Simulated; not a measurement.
# The potential step between two gates: puckered GeSe bilayer, AB

Two oppositely charged gates put a neutral stack in a displacement field D. The voltage between them is D/ε₀ times an electrical distance, shorter than the real one because the stack screens.

How it was computed: unnamed code, plane waves with PAW datasets (the program's set soft_2), PBE-D3(BJ); isolated slab, charged sheets 5 Å from the outer atoms behind model barriers, atoms held. Voltages count from the uncharged case.

| run | D/ε₀ (V/nm) | step in an electron's potential, upper less lower gate (eV) |
| --- | --- | --- |
| run 1 | −1.810 | −1.441 |
| run 2 | 0.000 | 0.000 |
| run 3 | 0.905 | 0.720 |
| run 4 | 1.810 | 1.440 |
| run 5 | 2.714 | 2.161 |
| run 6 | 3.619 | ? |

**Question.** What value belongs in the row marked “?”, and how far can the other rows tell?

A least-squares line through the 5 rows shown has slope 0.7961 and intercept −0.0002; no row lies more than 0.001 eV off it. The size of the slope, 0.796 nm, is the electrical distance; the sheets are 1.807 nm apart, and screening reaches beyond the outer atoms. At 3.619 it gives 0.7961 × 3.619 + (−0.0002) = 2.881 eV, beyond the rows fitted. Rounding and scatter of the rows alone allow about ±0.001 eV there.

The run itself gives 2.880 eV: a miss of −0.001 eV, or 0.0 % of the value. Screening stays linear to within 1 % over this range.

Caveats: The gates are model sheets, not atoms.

Measured cost of this study's runs, whether or not they are used above (PBE-D3(BJ), GeSe, 8 atoms, cutoff 420 eV), all on 4 threads of Intel Xeon 6975P-C (Granite Rapids), shared host:

| run | k-mesh | runs | wall time |
| --- | --- | --- | --- |
| cell relaxation | 8×8×1 | 1 | 2.7 min |
| SCF, bands and DOS | 18×18×1 | 3 | 2.4 to 2.8 min each |
| SCF and bands | 18×18×1 | 3 | 2.7 min each |
